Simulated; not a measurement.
**PbF2 (model cell, started as rutile): following an unstable mode**

Wanted: the energy along a soft mode of PbF2 (model cell, started as rutile) and the structure at the end.

Method: DFT PBEsol, scalar-relativistic, plane waves, PAW.

The structure was built from a prototype and need not be the compound's stable phase.

## (1) The starting structure

It takes space group P4_2/mnm (No. 136, tetragonal). Conventional cell: a = 5.596 Å, b = 5.596 Å, c = 3.888 Å, α = 90.00°, β = 90.00°, γ = 90.00°. Nearest to Pb lie 6 F at 2.44 to 2.47 Å. Nearest to F lie 3 Pb at 2.44 to 2.47 Å. Farther neighbours and most contacts between anions are not listed.

Structure file:

```cif
data_structure
_symmetry_space_group_name_H-M 'P 1'
_symmetry_Int_Tables_number 1
_cell_length_a 5.5956
_cell_length_b 5.5956
_cell_length_c 3.8881
_cell_angle_alpha 90.000
_cell_angle_beta 90.000
_cell_angle_gamma 90.000
_cell_volume 121.74
loop_
_atom_site_label
_atom_site_type_symbol
_atom_site_fract_x
_atom_site_fract_y
_atom_site_fract_z
_atom_site_occupancy
Pb1 Pb 0.00000 0.00000 0.00000 1
Pb2 Pb 0.50000 0.50000 0.50000 1
F3 F 0.30773 0.30773 0.00000 1
F4 F 0.69227 0.69227 0.00000 1
F5 F 0.80773 0.19227 0.50000 1
F6 F 0.19227 0.80773 0.50000 1
```

## (2) Phonons on a q mesh

The cell comes from relaxations at this level that are not shown. The mesh has a single point along some directions, so zone-edge points there are not solved. Linear response on a 1×1×2 q mesh gives force constants as far as a supercell of that size would, and the tensors from the zone-centre run are typed in so that the long-range dipole term is interpolated apart.

input.yaml

```yaml
crystal:
  lattice:
    - [5.5955789177, 0.0, 0.0]
    - [0.0, 5.5955789177, 0.0]
    - [0.0, 0.0, 3.8880504769]
  atoms:
    - { symbol: Pb, position: [0.0, 0.0, 0.0] }
    - { symbol: Pb, position: [0.5, 0.5, 0.5] }
    - { symbol: F, position: [0.307730761, 0.307730761, 0.0] }
    - { symbol: F, position: [0.692269239, 0.692269239, 0.0] }
    - { symbol: F, position: [0.807730761, 0.192269239, 0.5] }
    - { symbol: F, position: [0.192269239, 0.807730761, 0.5] }
kpoints:
  mp_grid: { grid: [4, 4, 6] }
hamiltonian:
  xc: pbesol
scf:
  occupations: { method: fixed }
output:
  eigenvalues: true
phonons:
  method: dfpt
  qmesh: [1, 1, 2]
  temperatures: { t_max: 1000, t_step: 50 }
  qpath:
    path:
      - [[0.0, 0.0, 0.0], [0.0, 0.5, 0.0], [0.5, 0.5, 0.0], [0.0, 0.0, 0.0], [0.0, 0.0, 0.5], [0.0, 0.5, 0.5], [0.5, 0.5, 0.5], [0.0, 0.0, 0.5]]
      - [[0.0, 0.5, 0.0], [0.0, 0.5, 0.5]]
      - [[0.5, 0.5, 0.0], [0.5, 0.5, 0.5]]
    npoints: 10
  non_analytic_term:
    high_frequency_dielectric_tensor: [[3.0708, 0.0, 0.0], [0.0, 3.0708, 0.0], [0.0, 0.0, 3.2795]]
    born_effective_charges:
      - { species: Pb, tensor: [[2.8893, 0.4633, 0.0], [0.4633, 2.8893, 0.0], [0.0, 0.0, 3.5877]] }
      - { species: Pb, tensor: [[2.8893, -0.4633, 0.0], [-0.4633, 2.8893, 0.0], [0.0, 0.0, 3.5877]] }
      - { species: F, tensor: [[-1.4446, -0.9862, 0.0], [-0.9862, -1.4446, 0.0], [0.0, 0.0, -1.7939]] }
      - { species: F, tensor: [[-1.4446, -0.9862, 0.0], [-0.9862, -1.4446, 0.0], [0.0, 0.0, -1.7939]] }
      - { species: F, tensor: [[-1.4446, 0.9862, 0.0], [0.9862, -1.4446, 0.0], [0.0, 0.0, -1.7939]] }
      - { species: F, tensor: [[-1.4446, 0.9862, 0.0], [0.9862, -1.4446, 0.0], [0.0, 0.0, -1.7939]] }
    source: "zone-centre run at this cell"
```

The run is started by

```console
$ dft run input.yaml --threads 8 --pin off --max-ram 14336MiB --backend cpu --events-out ev --progress --plain --runs-dir out
```

Numbers of over 12 decimals in the logs are rounded to 6 here.

The log of the run:

```text
Warning: phonons: the dynamical matrix that this run interpolates holds no multipole term above the dipole-dipole one, and a site of this crystal is no centre of inversion, so its interpolated transverse optical and acoustic branches and sound speeds can stay off near Gamma, and the density of states and the thermodynamics with them. What a run solves at a wave vector of phonons.qpoints, Gamma apart, where the deck admits one, is free of this, and under fd what a larger phonons.supercell samples
Engine: dft, aarch64-unknown-linux-gnu
Pseudopotentials: kind: paw
Pseudopotential: Pb, paw, valence charge 14, recommended cutoff 420 eV (normal), Pb.paw
Pseudopotential: F, paw, valence charge 7, recommended cutoff 420 eV (normal), F.paw
Functional definition: PBEsol
  exchange = pbesol_x
  correlation = pbesol_c
Crystal: 6 atoms, lattice volume = 121.737 Å³
Basis set: ecut = 420 eV, 2401 PW (Γ), exchange–correlation on 80×80×60 points (8 copies of the dense FFT grid, shifted against one another)
Bands: 34, of which v1, the nominal top of the filled ones, is band 28 counted from 1 (27 counted from 0)
Symmetry: 16 space group operations
k-points: 24 of 96
Non-local potential: Pb, projectors of the file, l = 0: 2, l = 1: 2, l = 2: 2, l = 3: 2
Non-local potential: F, projectors of the file, l = 0: 2, l = 1: 2, l = 2: 1
PAW form: soft (Blöchl's): semilocal exchange-correlation on the pseudo side does not see the compensation charge
PAW frozen core: Pb, regenerated for the run's functional, and the local potential with it (the file was generated under x = pbe(κ = 0.804, μ = 0.219515), c = pbe(β = 0.066725))
PAW frozen core: F, regenerated for the run's functional, and the local potential with it (the file was generated under x = pbe(κ = 0.804, μ = 0.219515), c = pbe(β = 0.066725))
PAW one-centre angular grid: Pb, 590 points (default); XC on 64 Gauss nodes
PAW one-centre angular grid: F, 110 points (default); XC on 64 Gauss nodes
Initial density: superposition of atomic densities (neutral atoms: chi_scale 0, normalization atom), corrected by the library's trained network
Initial wavefunctions: pseudopotential atomic-orbital guess
Functional: x = pbesol(κ = 0.804, μ = 0.123457), c = pbesol(β = 0.046)
SCF iter   1: F=—  HF=-26714.058298 eV  |F-HF|=—  |Δ(HF+E_count)|=         —  Δρ=1.19e-2  dr2=1.15e-1  ethr=1.77e-3  ⟨swp⟩=5.0  Hψ=2855  notcnv=0  defer=92
preconditioner: auto → Resta (q_TF=auto, 2.397 Å⁻¹)  ε∞=3.5  [insulator: Δε(μ)=3.527 eV  Ē_g=15.775 eV  n_scr=30 (ndim 8)  ℏωp=25.2 eV  f_vac=0.219  ε∞_Penn≈3.5]
SCF iter   2: F=—  HF=-26714.032529 eV  |F-HF|=—  |Δ(HF+E_count)|=   2.58e-2  Δρ=3.54e-3  dr2=7.54e-3  ethr=2.05e-4  ⟨swp⟩=2.1  Hψ=1725  notcnv=0  defer=94
SCF iter   3: F=—  HF=-26714.030703 eV  |F-HF|=—  |Δ(HF+E_count)|=   1.83e-3  Δρ=6.57e-4  dr2=3.62e-4  ethr=1.35e-5  ⟨swp⟩=2.0  Hψ=1306  notcnv=0  defer=95
SCF iter   4: F=—  HF=-26714.030809 eV  |F-HF|=—  |Δ(HF+E_count)|=   1.06e-4  Δρ=1.14e-4  dr2=1.78e-5  ethr=6.46e-7  ⟨swp⟩=2.0  Hψ=1400  notcnv=0  defer=95
SCF iter   5: F=—  HF=-26714.030824 eV  |F-HF|=—  |Δ(HF+E_count)|=   1.54e-5  Δρ=2.35e-5  dr2=8.53e-7  ethr=3.17e-8  ⟨swp⟩=2.0  Hψ=1111  notcnv=0  defer=52
SCF iter   6: F=—  HF=-26714.030824 eV  |F-HF|=—  |Δ(HF+E_count)|=   1.37e-7  Δρ=8.31e-6  dr2=1.20e-7  ethr=1.52e-9  ⟨swp⟩=3.0  Hψ=1344  notcnv=0  defer=41
SCF iter   7: F=—  HF=-26714.030824 eV  |F-HF|=—  |Δ(HF+E_count)|=   2.71e-7  Δρ=2.00e-6  dr2=5.31e-9  ethr=2.14e-10  ⟨swp⟩=2.0  Hψ=1104  notcnv=0  defer=41
SCF iter   8: F=—  HF=-26714.030824 eV  |F-HF|=—  |Δ(HF+E_count)|=   1.53e-8  Δρ=4.80e-7  dr2=3.13e-10  ethr=9.47e-12  ⟨swp⟩=2.0  Hψ=1391  notcnv=0  defer=41
SCF iter   9: F=—  HF=-26714.030824 eV  |F-HF|=—  |Δ(HF+E_count)|=  2.76e-10  Δρ=7.95e-8  dr2=1.14e-11  ethr=1.00e-12  ⟨swp⟩=2.0  Hψ=1336  notcnv=0  defer=41
SCF iter  10: F=-26714.030824 eV  HF=-26714.030824 eV  |F-HF|=3.64e-12  |Δ(HF+E_count)|=  2.55e-11  Δρ=2.09e-8  dr2=6.78e-13  ethr=1.00e-12  ⟨swp⟩=11.2  Hψ=4509  notcnv=0
SCF 1 converged in 10 iterations: F = -26714.030824 eV  dr2 = 6.78e-13
  greatest PAW one-centre occupation: 0.985 electrons in one spin orbital (limit 2), on the Pb atom at site 0 (counted from 0), in its partial waves of l = 2
NSCF: frozen V_eff on 24 k-points
NSCF: frozen V_eff on 40 k-points
DFPT response loops at q = (0, 0, 0) (fractional): preconditioner auto → none (the input reference at scf.mixing.eps_inf says where Resta's filter doesn't serve); β = 0.50; Broyden in place of MSR1
NSCF: frozen V_eff on 80 k-points
DFPT response loops at q = (0, 0, -0.5) (fractional): mixed as the last ones told, above
SCF converged after 10 iterations
Free energy (F): -26714.030824 eV
Harris-Foulkes:  -26714.030824 eV  (|F-HF|=3.64e-12)
Internal energy: -26714.030824 eV  (E = F + TS)
E sigma→0 (E₀):  -26714.030824 eV
Fermi energy:    3.753022 eV
--- Per-component energies (eV) ---
  E_band       = -349.841249
  E_kinetic    = 1394.211763
  E_local      = -5115.197454  (includes V_loc(G=0)·N_el)
  E_nonlocal   = 999.885371
  E_hartree    = 1980.674279
  E_xc         = -753.409656
  E_vxc        = -671.313741  (∫ρ·V_xc dr)
  E_paw        = -21276.977511  (= ΣΔE_a)
  E_vpaw       = -918.783881  (= ΣTr[D̂ρ^β])
  E_aug_tail   = 0.008158  (compensation charges beyond the density's cutoff)
  E_ewald      = -3943.519778
  E_core_change = 0.294004  (= ΣΔE_core)
  E_smearing   = -0.000000  (= −TS)
  E_closure    = -0.000000  (closes the sum)
  Σ components = -26714.030824   (vs F -26714.030824, Δ=0.00e0)
--- Band table (eV; the first three rows and the last of 24) ---
  k-point 0: bands = [... 24 lower, 1.3158, 1.3158, 1.5627, 3.7050, 7.5030, 7.5030, 10.6994, 10.6994, ... 2 higher]
  k-point 1: bands = [... 24 lower, 1.3176, 1.4818, 1.5106, 3.7530, 7.9725, 7.9725, 9.8319, 10.6956, ... 2 higher]
  k-point 2: bands = [... 24 lower, 1.2741, 1.3666, 2.4597, 3.7042, 8.9481, 9.0046, 9.0046, 9.6719, ... 2 higher]
  k-point 23: bands = [... 24 lower, 1.3500, 1.3500, 2.9253, 2.9253, 9.1266, 9.1266, 9.3628, 9.3628, ... 2 higher]
--- Phonons (Γ-DFPT): 4 representative perturbations + reference (Σ response iterations 13) ---
  ASR residual: 1.997e-5 → 0.000e0 eV/Å²; symmetrization residual: 6.455e-6 eV/Å²
  ASR residual per site (eV/Å²): 1.90e-5 1.90e-5 2.00e-5 2.00e-5 2.00e-5 2.00e-5
  Γ frequencies (cm⁻¹): 0.00 0.00 0.00 39.56 45.44 45.44 48.08 72.72 114.17 114.17 115.03 151.61 161.06 161.06 221.76 221.76 292.60 371.31
--- Phonons (arbitrary-q DFPT): 2 irreducible q on the 1×1×2 mesh ---
  q = [0.0000, 0.0000, 0.0000] (star 1, of the zone-centre solve; hermiticity 2.27e-6, symmetrization 2.36e-12): -0.00 -0.00 0.00 39.56 45.44 45.44 48.08 72.72 114.17 114.17 115.03 151.61 161.06 161.06 221.76 221.76 292.60 371.31
  q = [0.0000, 0.0000, -0.5000] (star 1, 4 solved perturbations in 136 linear systems a pass and spin channel, the states on 40 of 96 k-point pairs; hermiticity 2.01e-6, symmetrization 1.01e-12): -59.57 -59.57 65.61 65.61 75.30 75.30 100.42 100.42 117.24 117.24 117.48 117.48 198.95 198.95 226.12 226.12 328.01 328.01
  sum rule: each row above includes the acoustic sum rule's correction from the zone centre's row sums; it moved no ω² by more than (0.70 cm⁻¹)²
  mesh force constants: q→R imaginary residual 0.00e0; ASR residual 1.997e-5 → 0.000e0 eV/Å²; symmetrization residual 2.665e-15 eV/Å²
  interpolated dispersion: 94 rows × 18 modes
  density of states and harmonic sums: on the 11×11×16 q-mesh, interpolated from the force constants of a 1×1×2 supercell (with the dipole–dipole term of supplied tensors)
  largest difference from the sums on the solved wave vectors: F 4.22e-1 eV, S 5.89e-4 and C_V 1.65e-4 eV/K
  zero-point energy: 0.154670 eV/cell   skipped modes (ω ≤ 0): 125, of them read as no rigid motion or as one in doubt: 122 (5.713e-1 modes/cell left out, lowest -59.57 cm⁻¹)   left out of the sums: 3.18e-2 of the cell's modes: C_V's classical limit lies that fraction below 3 k_B per atom; for a crystal, a wire or a layer, F and S can be off by more, and a phonons.interpolated_qmesh denser along its periods is the remedy for the sampling
```

Elapsed: 18 s, on 8 threads of Arm Neoverse V2, shared host; peak memory 0.97 GiB; 2.2 min of CPU time.

This step gave:

- gap on the k-mesh: 3.629 eV
- volume per atom: 20.29 Å³
- sum-rule residual before enforcement: 2.00e-5 eV/Å²
- point group: 4/mmm
- highest optical mode at the zone centre (no LO-TO term): 371.3 cm⁻¹
- lowest optical zone-centre mode: 39.56 cm⁻¹
- lowest mode on the q mesh (acoustic modes at Γ apart): -59.57 cm⁻¹
- highest frequency at a solved wavevector (no LO-TO term at Γ): 371.3 cm⁻¹

Frequencies (cm⁻¹) solved at each irreducible wavevector; negative means imaginary. Frequencies by wavevector, by row:

| q in reciprocal lattice units | star | mode 1 | mode 2 | mode 3 | mode 4 | mode 16 | mode 17 | mode 18 |
| --- | --- | --- | --- | --- | --- | --- | --- | --- |
| 0 0 0 | 1 | 0 | 0 | 0 | 39.6 | 221.8 | 292.6 | 371.3 |
| 0 0 -0.5 | 1 | -59.6 | -59.6 | 65.6 | 65.6 | 226.1 | 328 | 328 |

Symmetry leaves 2 wavevectors to solve. The lowest mode among them, the acoustic zeros apart, lies at q = (0, 0, -0.5) and is imaginary, 59.6i cm⁻¹, so the energy falls along it.

## (3) The mode frozen in, largest atomic shift 0 Å

The mode followed lies at q = (0, 0, -0.5) with frequency 59.6i cm⁻¹ and is 2-fold degenerate, the softest among the wavevectors solved. At small amplitude the distorted cell has space group no. 63 by a symmetry search on the positions. The undistorted cell that holds it gives the zero of energy on the same k mesh.

System of this step: PbF2 (model cell, started as rutile). The structure is tetragonal, space group P4_2/mnm (No. 136). Conventional cell: a = 5.596 Å, b = 5.596 Å, c = 3.888 Å, α = 90.00°, β = 90.00°, γ = 90.00°. Nearest to Pb lie 6 F at 2.44 to 2.47 Å. Nearest to F lie 3 Pb at 2.44 to 2.47 Å. Farther neighbours and most contacts between anions are not listed.

input.yaml

```yaml
crystal:
  lattice:
    - [5.5955789177, 0.0, 0.0]
    - [0.0, 5.5955789177, 0.0]
    - [0.0, 0.0, 7.7761009538]
  atoms:
    - { symbol: Pb, position: [0.0, 0.0, 0.0] }
    - { symbol: Pb, position: [0.0, 0.0, 0.5] }
    - { symbol: Pb, position: [0.5, 0.5, 0.25] }
    - { symbol: Pb, position: [0.5, 0.5, 0.75] }
    - { symbol: F, position: [0.307730761, 0.307730761, 0.0] }
    - { symbol: F, position: [0.307730761, 0.307730761, 0.5] }
    - { symbol: F, position: [0.692269239, 0.692269239, 0.0] }
    - { symbol: F, position: [0.692269239, 0.692269239, 0.5] }
    - { symbol: F, position: [0.807730761, 0.192269239, 0.25] }
    - { symbol: F, position: [0.807730761, 0.192269239, 0.75] }
    - { symbol: F, position: [0.192269239, 0.807730761, 0.25] }
    - { symbol: F, position: [0.192269239, 0.807730761, 0.75] }
kpoints:
  mp_grid: { grid: [4, 4, 4] }
hamiltonian:
  xc: pbesol
scf:
  occupations: { method: gaussian, width: 0.02 }
output:
  forces: true
  stress: true
  eigenvalues: true
```

The log of the run:

```text
[...]
Crystal: 12 atoms, lattice volume = 243.474 Å³
Basis set: ecut = 420 eV, 4773 PW (Γ), exchange–correlation on 80×80×108 points (8 copies of the dense FFT grid, shifted against one another)
Bands: 68, of which v1, the nominal top of the filled ones, is band 56 counted from 1 (55 counted from 0)
Symmetry: 32 space group operations
[...]
k-points: 18 of 64
[...]
k-point 0: bands = [... 52 lower, 1.5626, 3.2820, 3.2820, 3.7050, 7.5030, 7.5030, 8.8926, 8.8926, ... 5 higher]
  k-point 1: bands = [... 52 lower, 1.5332, 2.6934, 3.6398, 3.7371, 7.7771, 7.7771, 8.8504, 9.2718, ... 5 higher]
  k-point 2: bands = [... 52 lower, 1.9650, 1.9650, 3.7616, 3.7616, 8.4602, 8.4602, 8.4602, 8.4602, ... 5 higher]
  k-point 17: bands = [... 52 lower, 2.8027, 2.8027, 2.8027, 2.8027, 8.1511, 8.1511, 8.1511, 8.1511, ... 5 higher]
[key lines of the parts left out:]
SCF converged after 7 iterations
Free energy (F): -53428.061617 eV
Fermi energy:    5.571838 eV
P = ⅓ Tr σ = -0.0038 GPa (-0.038 kbar)
```

The job ended after 2.1 s (8 threads; peak memory 1.1 GiB; 15 s of CPU time).

Numbers from this step:

- pressure: -0.003758 GPa
- gap on the k-mesh: 3.620 eV
- energy from the undistorted cell: 0 meV/atom

At this level the gap is 3.62 eV on the k-mesh of the self-consistent run, which can miss the band edges.

## (4) The mode frozen in, largest atomic shift 0.22 Å

The atoms are moved along the unstable eigenvector, the largest shift by 0.22 Å, with the cell fixed.

input.yaml

```yaml
crystal:
  lattice:
    - [5.5955789177, 0.0, 0.0]
    - [0.0, 5.5955789177, 0.0]
    - [0.0, 0.0, 7.7761009538]
  atoms:
    - { symbol: Pb, position: [-0.0066491173, 0.0066491173, 0.0] }
    - { symbol: Pb, position: [0.0066491173, -0.0066491173, 0.5] }
    - { symbol: Pb, position: [0.5, 0.5, 0.25] }
    - { symbol: Pb, position: [0.5, 0.5, 0.75] }
    - { symbol: F, position: [0.3270455334, 0.2884159886, 0.0] }
    - { symbol: F, position: [0.2884159886, 0.3270455334, 0.5] }
    - { symbol: F, position: [0.7115840114, 0.6729544666, 0.0] }
    - { symbol: F, position: [0.6729544666, 0.7115840114, 0.5] }
    - { symbol: F, position: [0.807730761, 0.192269239, 0.2782918138] }
    - { symbol: F, position: [0.807730761, 0.192269239, 0.7217081862] }
    - { symbol: F, position: [0.192269239, 0.807730761, 0.2217081862] }
    - { symbol: F, position: [0.192269239, 0.807730761, 0.7782918138] }
kpoints:
  mp_grid: { grid: [4, 4, 4] }
hamiltonian:
  xc: pbesol
scf:
  occupations: { method: gaussian, width: 0.02 }
output:
  forces: true
  stress: true
  eigenvalues: true
```

The log of the run:

```text
[...]
Crystal: 12 atoms, lattice volume = 243.474 Å³
Basis set: ecut = 420 eV, 4773 PW (Γ), exchange–correlation on 80×80×108 points (8 copies of the dense FFT grid, shifted against one another)
Bands: 68, of which v1, the nominal top of the filled ones, is band 56 counted from 1 (55 counted from 0)
Symmetry: 8 space group operations
[...]
k-points: 21 of 64
[...]
k-point 0: bands = [... 52 lower, 1.5645, 3.1207, 3.2385, 3.6204, 7.4701, 7.6795, 8.8069, 8.8726, ... 5 higher]
  k-point 1: bands = [... 52 lower, 1.5365, 2.6339, 3.5278, 3.6485, 7.7394, 7.9320, 8.8213, 9.2094, ... 5 higher]
  k-point 2: bands = [... 52 lower, 1.9633, 1.9633, 3.6605, 3.6605, 8.4112, 8.4112, 8.5691, 8.5691, ... 5 higher]
  k-point 20: bands = [... 52 lower, 2.7571, 2.7571, 2.7792, 2.7792, 8.0934, 8.0934, 8.1421, 8.1421, ... 5 higher]
[key lines of the parts left out:]
SCF converged after 8 iterations
Free energy (F): -53428.084831 eV
Fermi energy:    5.493479 eV
P = ⅓ Tr σ = -0.2499 GPa (-2.499 kbar)
```

It took 2.5 s on 8 threads; peak memory 1.1 GiB.

Numbers from this step:

- pressure: -0.2499 GPa
- gap on the k-mesh: 3.666 eV
- energy from the undistorted cell: -1.934 meV/atom

The energy, extrapolated to zero smearing, is -1.93 meV/atom against the undistorted cell.

The run ends at a pressure of -0.25 GPa, with forces up to 0.16 eV/Å.

## (5) Energy along the mode, all amplitudes (two of the runs are shown above)

An imaginary frequency means negative curvature, so the energy should fall and then rise again as anharmonic terms take over.

This step gave:

| Item | Value |
| --- | --- |
| depth at the lowest point sampled | 1.934 meV/atom |
| largest atomic shift at that point | 0.22 Å |

Energy from the parent against largest atomic shift:

| largest atomic shift (Å) | energy from the parent (meV/atom) |
| --- | --- |
| 0.000 | 0 |
| 0.040 | -0.117 |
| 0.080 | -0.443 |
| 0.140 | -1.17 |
| 0.220 | -1.93 |
| 0.320 | -0.559 |
| 0.450 | 10.3 |

Displacement at unit largest shift by atom:

| atom | x (Å) | y (Å) | z (Å) | size |
| --- | --- | --- | --- | --- |
| Pb1 | -0.17 | 0.17 | 0.00 | 0.24 |
| Pb2 | 0.17 | -0.17 | 0.00 | 0.24 |
| Pb3 | 0.00 | 0.00 | 0.00 | 0.00 |
| Pb4 | 0.00 | 0.00 | 0.00 | 0.00 |
| F5 | 0.49 | -0.49 | 0.00 | 0.69 |
| F6 | -0.49 | 0.49 | 0.00 | 0.69 |
| F7 | 0.49 | -0.49 | 0.00 | 0.69 |
| F8 | -0.49 | 0.49 | 0.00 | 0.69 |
| F9 | 0.00 | 0.00 | 1.00 | 1.00 |
| F10 | 0.00 | 0.00 | -1.00 | 1.00 |
| F11 | 0.00 | 0.00 | -1.00 | 1.00 |
| F12 | 0.00 | 0.00 | 1.00 | 1.00 |

The lowest of the steps tried is at 0.22 Å, 1.93 meV/atom below the parent; the bottom of the well need not coincide with a step.

(Continued in part 2 of 2.)

[Logs are printed without paths, hosts, clocks, repeated set-up lines and the standing remarks that a program may print on its own settings, such as how far it seeks lower states.]

[Hosts, paths, dates, database ids (printed as entryN), source tags and the programs' standing remarks are cut or masked in the printed files.]
